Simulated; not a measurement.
# TlZnClF2: complex band structure

Aim: relax a made-up compound, TlZnClF2, and see how good a tunnel barrier it would be. It is built by putting Cl for part of the F in the TlZnF3 structure of space group Pm, with the volume rescaled by atomic radii. The parent structure comes from the Materials Project.

Calculated with an electronic-structure code; r2SCAN DFT, plane waves, PAW files, in the first sound run; inputs show where later runs differ.

Report form: the programs' logs are mostly left out.

The structure was built from a prototype and need not be the compound's stable phase.

## 1. Starting point

It takes space group P4mm (No. 99, tetragonal). Conventional cell: a = 4.337 Å, b = 4.337 Å, c = 4.334 Å, α = 90.00°, β = 90.00°, γ = 90.00°. Nearest to Zn lie 2 Cl at 2.17 Å and 4 F at 2.17 Å. Nearest to Tl lie 8 F at 3.05 to 3.07 Å and 4 Cl at 3.07 Å. Nearest to F lie 2 Zn at 2.17 Å. Nearest to Cl lie 2 Zn at 2.17 Å and 4 Tl at 3.07 Å. It derives from TlZnF3. Cl for part of the F in the TlZnF3 structure of space group Pm. Farther neighbours and most contacts between anions are not listed. That group holds within 0.01 Å; judged at 0.001 Å it is Pmm2 (No. 25).

## 2. Relaxing the new crystal

The substituted atoms don't fit the parent's cell, so cell and atoms relax together. A small smearing keeps the run stable in case the gap closes on the way.

input.yaml reads:

```yaml
crystal:
  lattice:
    - [4.3315764245, 0.0, 0.0]
    - [0.0, 4.3415099123, 0.0]
    - [0.0, 0.0, 4.3340153438]
  atoms:
    - { symbol: Zn, position: [0.0, 0.5, 0.50126946] }
    - { symbol: Tl, position: [0.5, 0.0, 0.00403183] }
    - { symbol: F, position: [0.5, 0.5, 0.50231895] }
    - { symbol: F, position: [0.0, 0.0, 0.50078546] }
    - { symbol: Cl, position: [0.0, 0.5, 0.00158829] }
kpoints:
  mp_grid: { grid: [6, 6, 6] }
scf:
  occupations: { method: gaussian, width: 0.03 }
hamiltonian:
  xc: r2scan
output:
  forces: true
  stress: true
relax:
  f_tol: 0.02
  max_steps: 60
  cell: {}
```

On the command line:

```sh
> dft run input.yaml --threads 2 --pin off --max-ram 4096MiB --backend cpu --events-out ev --progress --plain --runs-dir out
```

Wall time 7 min (2 threads of Arm Neoverse V2, shared host); peak memory 0.61 GiB; 14 min of CPU time.

Relaxation path (22 of 30):

```
step  energy less that of the first step (eV)  largest force component (eV/Å)  pressure (GPa)  volume (Å³)
   1                                   0.0000                          0.0327            4.77        81.50
   2                                  -0.1746                          0.0166            1.49        84.41
   4                                  -0.3205                          0.0587            0.21        85.93
   5                                  -0.3386                          0.1910            0.58        86.40
   7                                  -0.3510                          0.0193            0.17        87.87
   8                                  -0.3512                          0.0067            0.00        88.24
   9                                  -0.3512                          0.0139            0.02        88.35
  11                                  -0.3518                          0.0146           -0.01        89.24
  12                                  -0.3575                          0.0910            0.07        90.95
  13                                  -0.3554                          0.1988           -0.10        92.37
  15                                  -0.3603                          0.0469            0.13        91.09
  16                                  -0.3616                          0.0041            0.03        91.49
 18*                                  -0.4215                          0.0034            0.90        91.60
  19                                  -0.4779                          0.0566            0.48        93.84
  20                                  -0.5362                          0.1831            1.35        94.18
  22                                  -0.6261                          0.1916            0.62        97.09
  23                                  -0.6389                          0.0829           -0.10        98.19
  24                                  -0.6404                          0.0226            0.00        98.25
 26*                                  -0.6542                          0.0045            0.25        98.20
  27                                  -0.6571                          0.0230            0.13        98.72
  29                                  -0.6572                          0.0015           -0.01        98.96
 30*                                  -0.6575                          0.0014           -0.01        98.96
```

Relaxation steps marked * repeat the geometry before them on a plane-wave basis chosen anew for their cell, so energy and pressure can jump there. Other such steps can lie between the rows shown. Relaxation steps 13, 14 were tried and not accepted.

The run keeps the 4 symmetry operations that it works with, so distortions that break them were not tested.

```
     cell as run  before  after   change
           a (Å)   4.332  3.869  -10.7 %
           b (Å)   4.342  3.869  -10.9 %
           c (Å)   4.334  6.611  +52.5 %
volume (Å³/atom)   16.30  19.79  +21.4 %
```

The atoms that moved most (Å, as changes of fractional coordinates times the final cell):

```
atom     dx     dy      dz  length
 Tl2  0.000  0.000   1.005   1.005
 Cl5  0.000  0.000  -0.733   0.733
 Zn1  0.000  0.000   0.328   0.328
  F3  0.000  0.000  -0.305   0.305
  F4  0.000  0.000  -0.295   0.295
```

The relaxed structure:

```xyz
5
Lattice="3.8690 0.0000 0.0000 0.0000 3.8691 0.0000 0.0000 0.0000 6.6108" Properties=species:S:1:pos:R:3 pbc="T T T"
Zn    0.0000    1.9346    3.6413
Tl    1.9345    0.0000    1.0316
F     1.9345    1.9346    3.0160
F     0.0000    0.0000    3.0159
Cl    0.0000    1.9346   -0.7225
```

This step gave:

| Quantity | Value |
| --- | --- |
| free energy | -17491.3164 eV |
| Fermi energy | 5.266 eV |
| pressure | -0.01025 GPa |

The largest force component on a free atom ends at 0.0014 eV/Å.

## 3. The bulk crystal and its band edges

The energy window and the wavevectors of the next steps follow from the band edges, so these are searched first, off the mesh as well.

input.yaml reads:

```yaml
crystal:
  lattice:
    - [3.8690497092, 0.0, 0.0]
    - [0.0, 3.8691302055, 0.0]
    - [0.0, 0.0, 6.6107673787]
  atoms:
    - { symbol: Zn, position: [0.0, 0.5, 0.5508103367] }
    - { symbol: Tl, position: [0.5, 0.0, 0.1560425864] }
    - { symbol: F, position: [0.5, 0.5, 0.4562185708] }
    - { symbol: F, position: [0.0, 0.0, 0.4562152018] }
    - { symbol: Cl, position: [0.0, 0.5, -0.1092927057] }
kpoints:
  mp_grid: { grid: [6, 6, 6] }
  band_path: { path: [VBM, CBM], npoints: 30 }
scf:
  occupations: { method: fixed }
hamiltonian:
  xc: r2scan
output:
  eigenvalues: true
  write_potential: true
  write_density: true
  volumetric_format: npy
```

Run time: 49 s. Hardware: 2 threads; peak memory 0.58 GiB.

Numbers from this step:

| Quantity | Value |
| --- | --- |
| Fermi energy | 3.311 eV |
| gap on the k-mesh | 3.911 eV |
| gap on path | 3.911 eV, by band count; negative where bands overlap |
| direct gap on path | 3.911 eV |
| edge places on path | 0, 0 1/A along the path |

Levels at VBM (eV): -5.82, -5.32, -4.88, -4.66, -4.61, -4.29, -4.09, -3.16, -3.12, -2.61, -2.57, -2.40, -1.53, -0.68, 0.00, 3.91, 7.49, 7.70.

The searched edges give 3.91 eV, as on the mesh.

## 4. Complex bands, plane (100), k-mesh 6×4×6

This step: r2SCAN DFT, plane waves, PAW files; complex bands by layer matching along the plane's normal.

The same crystal is laid in a cell whose first two vectors span the (100) plane (indices of the standard conventional cell, whose axes can be ordered otherwise than in the bulk input). At fixed energy and wavevector in the plane the solver finds all kz, real and complex. A few wavevectors are listed, (0, 0), (-0.5, 0) and (0.5, 0) (two of them one point) in units of the plane's reciprocal vectors; the slowest state needn't be among them.

input.yaml reads:

```yaml
crystal:
  lattice:
    - [3.869130206, 0.0, 0.0]
    - [0.0, 6.610767379, 0.0]
    - [0.0, 0.0, 3.869049709]
  atoms:
    - { symbol: Zn, position: [0.5, 0.5508103367, 0.0] }
    - { symbol: Tl, position: [0.0, 0.1560425864, 0.5] }
    - { symbol: F, position: [0.5, 0.4562185708, 0.5] }
    - { symbol: F, position: [0.0, 0.4562152018, 0.0] }
    - { symbol: Cl, position: [0.5, 0.8907072943, 0.0] }
kpoints:
  mp_grid: { grid: [6, 4, 6] }
scf:
  occupations: { method: fixed }
hamiltonian:
  xc: r2scan
output:
  eigenvalues: true
  transmission:
    leads: [[0, 0]]
    kpoints: [[0.0, 0.0], [-0.5, 0.0], [0.5, 0.0]]
    e_range: [-1.0, 4.91]
    de: 0.15
```

Run time: 53 s. Hardware: 2 threads; peak memory 0.97 GiB.

Numbers from this step:

| Property | Result |
| --- | --- |
| level to which the leads are filled | 1.955 eV from the Fermi level |
| decay constant at the filling level, zone centre | 0.4453 Å⁻¹ |
| decay constant at the filling level, slowest listed point | 0.4226 Å⁻¹ |

K parallel (0, 0); values up to 1.5 1/Å, a degenerate pair printed once or twice; energies at which all values exceed this have no row. Im kz of the slowest decaying states against energy, zero at the highest filled level on the SCF mesh:

```
energy (eV)  decay 1 (Å⁻¹)  decay 2 (Å⁻¹)  decay 3 (Å⁻¹)  decay 4 (Å⁻¹)
      -1.00          0.231          0.460          0.556          0.775
      -0.70          0.358          0.601          0.840           1.19
      -0.55          0.383          0.415          0.619          0.862
      -0.25          0.420          0.635          0.648          0.893
      -0.10          0.433          0.662          0.694          0.904
       0.05          0.137          0.444          0.675          0.739
       0.20          0.264          0.454          0.688          0.775
       0.35          0.335          0.462          0.701          0.804
       0.65          0.416          0.474          0.729          0.848
       0.80          0.439          0.478          0.744          0.865
       1.10          0.464          0.483          0.773          0.891
       1.40          0.469          0.485          0.803          0.910
       1.55          0.467          0.485          0.818          0.917
       1.85          0.455          0.481          0.848          0.928
       2.00          0.445          0.478          0.863          0.932
       2.30          0.421          0.469          0.899          0.927
       2.45          0.406          0.463          0.922          0.928
       2.75          0.371          0.447          0.789          0.909
       3.05          0.328          0.426          0.732          0.895
       3.20          0.302          0.413          0.711          0.887
       3.50          0.235          0.381          0.674          0.871
       3.65          0.190          0.361          0.658          0.863
       3.95          0.310          0.626          0.846          0.904
       4.10          0.275          0.611          0.836          0.895
       4.40          0.161          0.581          0.817          0.877
       4.55          0.566          0.808          0.867          0.904
       4.85          0.115          0.534          0.787          0.847
```

K parallel (-0.5, 0); values up to 1.5 1/Å, a degenerate pair printed once or twice; energies at which all values exceed this have no row. The Im kz of the slowest decaying states by energy, zero at the highest filled level on the SCF mesh:

```
energy (eV)  decay 1 (Å⁻¹)  decay 2 (Å⁻¹)  decay 3 (Å⁻¹)  decay 4 (Å⁻¹)
      -1.00          0.180          0.583          0.770          0.917
      -0.70          0.388          0.668          0.831          0.972
      -0.40          0.219          0.518          0.738          0.873
      -0.10          0.296          0.628          0.795          0.900
       0.05          0.186          0.322          0.682          0.819
       0.20          0.343          0.414          0.735          0.769
       0.50          0.376          0.642          0.837          0.877
       0.80          0.399          0.652          0.900          0.902
       1.10          0.414          0.647          0.911          0.923
       1.40          0.422          0.638          0.920          0.930
       1.70          0.425          0.626          0.906          0.953
       2.00          0.423          0.613          0.887          0.980
       2.15          0.419          0.605          0.876          0.995
       2.45          0.406          0.588          0.855          0.955
       2.75          0.385          0.569          0.832          0.889
       3.05          0.351          0.548          0.809          0.826
       3.35          0.300          0.525          0.772          0.785
       3.65          0.216          0.498          0.726          0.760
       3.95          0.468          0.687          0.733          0.962
       4.25          0.434          0.654          0.704          0.927
       4.55          0.367          0.420          0.626          0.673
       4.85          0.258          0.429          0.600          0.638
```

K parallel (0.5, 0); values up to 1.5 1/Å, a degenerate pair printed once or twice; energies at which all values exceed this have no row. Im kz of the slowest decaying states against energy, zero at the highest filled level on the SCF mesh:

```
energy (eV)  decay 1 (Å⁻¹)  decay 2 (Å⁻¹)  decay 3 (Å⁻¹)  decay 4 (Å⁻¹)
      -1.00          0.180          0.583          0.770          0.917
      -0.70          0.388          0.668          0.831          0.972
      -0.40          0.219          0.518          0.738          0.873
      -0.10          0.296          0.628          0.795          0.900
       0.05          0.186          0.322          0.682          0.819
       0.20          0.343          0.414          0.735          0.769
       0.50          0.376          0.642          0.837          0.877
       0.80          0.399          0.652          0.900          0.902
       1.10          0.414          0.647          0.911          0.923
       1.40          0.422          0.638          0.920          0.930
       1.70          0.425          0.626          0.906          0.953
       2.00          0.423          0.613          0.887          0.980
       2.15          0.419          0.605          0.876          0.995
       2.45          0.406          0.588          0.855          0.955
       2.75          0.385          0.569          0.832          0.889
       3.05          0.351          0.548          0.809          0.826
       3.35          0.300          0.525          0.772          0.785
       3.65          0.216          0.498          0.726          0.760
       3.95          0.468          0.687          0.733          0.962
       4.25          0.434          0.654          0.704          0.927
       4.55          0.367          0.420          0.626          0.673
       4.85          0.258          0.429          0.600          0.638
```

At the listed wavevectors the last open channel is at -0.10 eV and the next at +3.95 eV on the grid. At +2.00 eV, the grid energy nearest the filling level (the middle of the gap on the SCF mesh), the slowest state at the listed wavevectors decays with κ = 0.423 Å⁻¹, its amplitude falling by e over 2.4 Å. Through 1 nm of this crystal that state's transmission falls by exp(−2 × 0.423 Å⁻¹ × 10 Å) = 2.1e-4.

## 5. Decay over the two-dimensional zone

The listed points could miss the slowest state, so one energy near mid-gap is solved on a mesh of 10×10.

Edit input.yaml of step 4 so:

```diff
@@ -19,6 +19,2 @@
   eigenvalues: true
-  transmission:
-    leads: [[0, 0]]
-    kpoints: [[0.0, 0.0], [-0.5, 0.0], [0.5, 0.0]]
-    e_range: [-1.0, 4.91]
-    de: 0.15
+  transmission: { leads: [[0, 0]], kmesh: [10, 10], e_range: [1.96, 1.97], de: 0.05 }
```

Wall time 71 s (2 threads); peak memory 1 GiB; 2.4 min of CPU time.

This step gave:

```
least decay constant on the mesh : 0.4076 Å⁻¹
```

Slowest decay constant (1/Å; 0 where a channel is open) over k1 and k2. At 1.9600 eV from the Fermi level.

Ten even steps from '_' (0.408) to '@' (0.521):
```
==++****::__::****++
==++####==::==####++
::==##%%**==**%%##==
..--%%@@##==##@@%%--
..--%%@@**--**@@%%--
..--%%@@##==##@@%%--
::==##%%**==**%%##==
==++####==::==####++
==++****::__::****++
++++**++::__::++**++
```
Columns: k1 (b1) from -0.5 to 0.4; rows upwards: k2 (b2) from -0.5 to 0.4.

The least value on the mesh is 0.408 Å⁻¹ at +1.96 eV. At that energy the listed points give about 0.423 Å⁻¹ by interpolation, so the mesh holds no clearly slower state.

[end of part 1 of 2]

[Logs are printed without paths, hosts, clocks, repeated set-up lines and the standing remarks that a program may print on its own settings, such as how far it seeks lower states.]

[Hosts, paths, dates, database ids (printed as entryN), source tags and the programs' standing remarks are cut or masked in the printed files.]
